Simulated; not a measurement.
Records of electronic-structure calculations.

**linear Si chain under tension and compression**

The cell holds 1 atom: 1 Si. Cell: a = 7.500 Å, b = 7.500 Å, c = 2.224 Å, α = 90.0°, β = 90.0°, γ = 90.0°. Vacuum lies along a and b. The structure's axis is c.

```xyz
1
Lattice="7.5000 0.0000 0.0000 0.0000 7.5000 0.0000 0.0000 0.0000 2.2244" Properties=species:S:1:pos:R:3
Si    3.7500    3.7500    0.0000
```

* method: DFT PBE, plane waves, PAW; relaxation of a chain's period (and 2 further levels or steps)
* program: unnamed code
* settings of one run: cutoff 420 eV, 1×1×39 k-mesh, Fermi-Dirac occupations, smearing width 0.05 eV, collinear spin, starting moments 0.3 μB
* cost: 11 runs, 2.2 min in all on 4 threads of Arm Neoverse V1, shared host (the runs of this entry)
* notes: Values taken over the cell’s volume include its vacuum. The program’s warnings: seeded moment not kept. The lead’s cell of one atom keeps the chain straight and evenly spaced; a zigzag or dimerised form may lie lower.
* relaxed cell length: 2.224 Å
* conductance at period × 0.88: 2.00 G₀
* conductance at period × 1.0: 3.00 G₀
* conductance at period × 1.13: 3.00 G₀
* conductance at period × 1.3: 3.00 G₀
* absolute moment at period × 0.88: 0 μB
* absolute moment at period × 1.0: 0 μB
* absolute moment at period × 1.3: 0 μB

No moment survives at any length. The conductance goes from 2.00 G₀ at the shortest period to 3.00 G₀ at the longest, as band edges move through the Fermi level.

[Logs are printed without paths, hosts, clocks, repeated set-up lines and the standing remarks that a program may print on its own settings, such as how far it seeks lower states.]

[Hosts, paths, dates, database ids (printed as entryN), source tags and the programs' standing remarks are cut or masked in the printed files.]
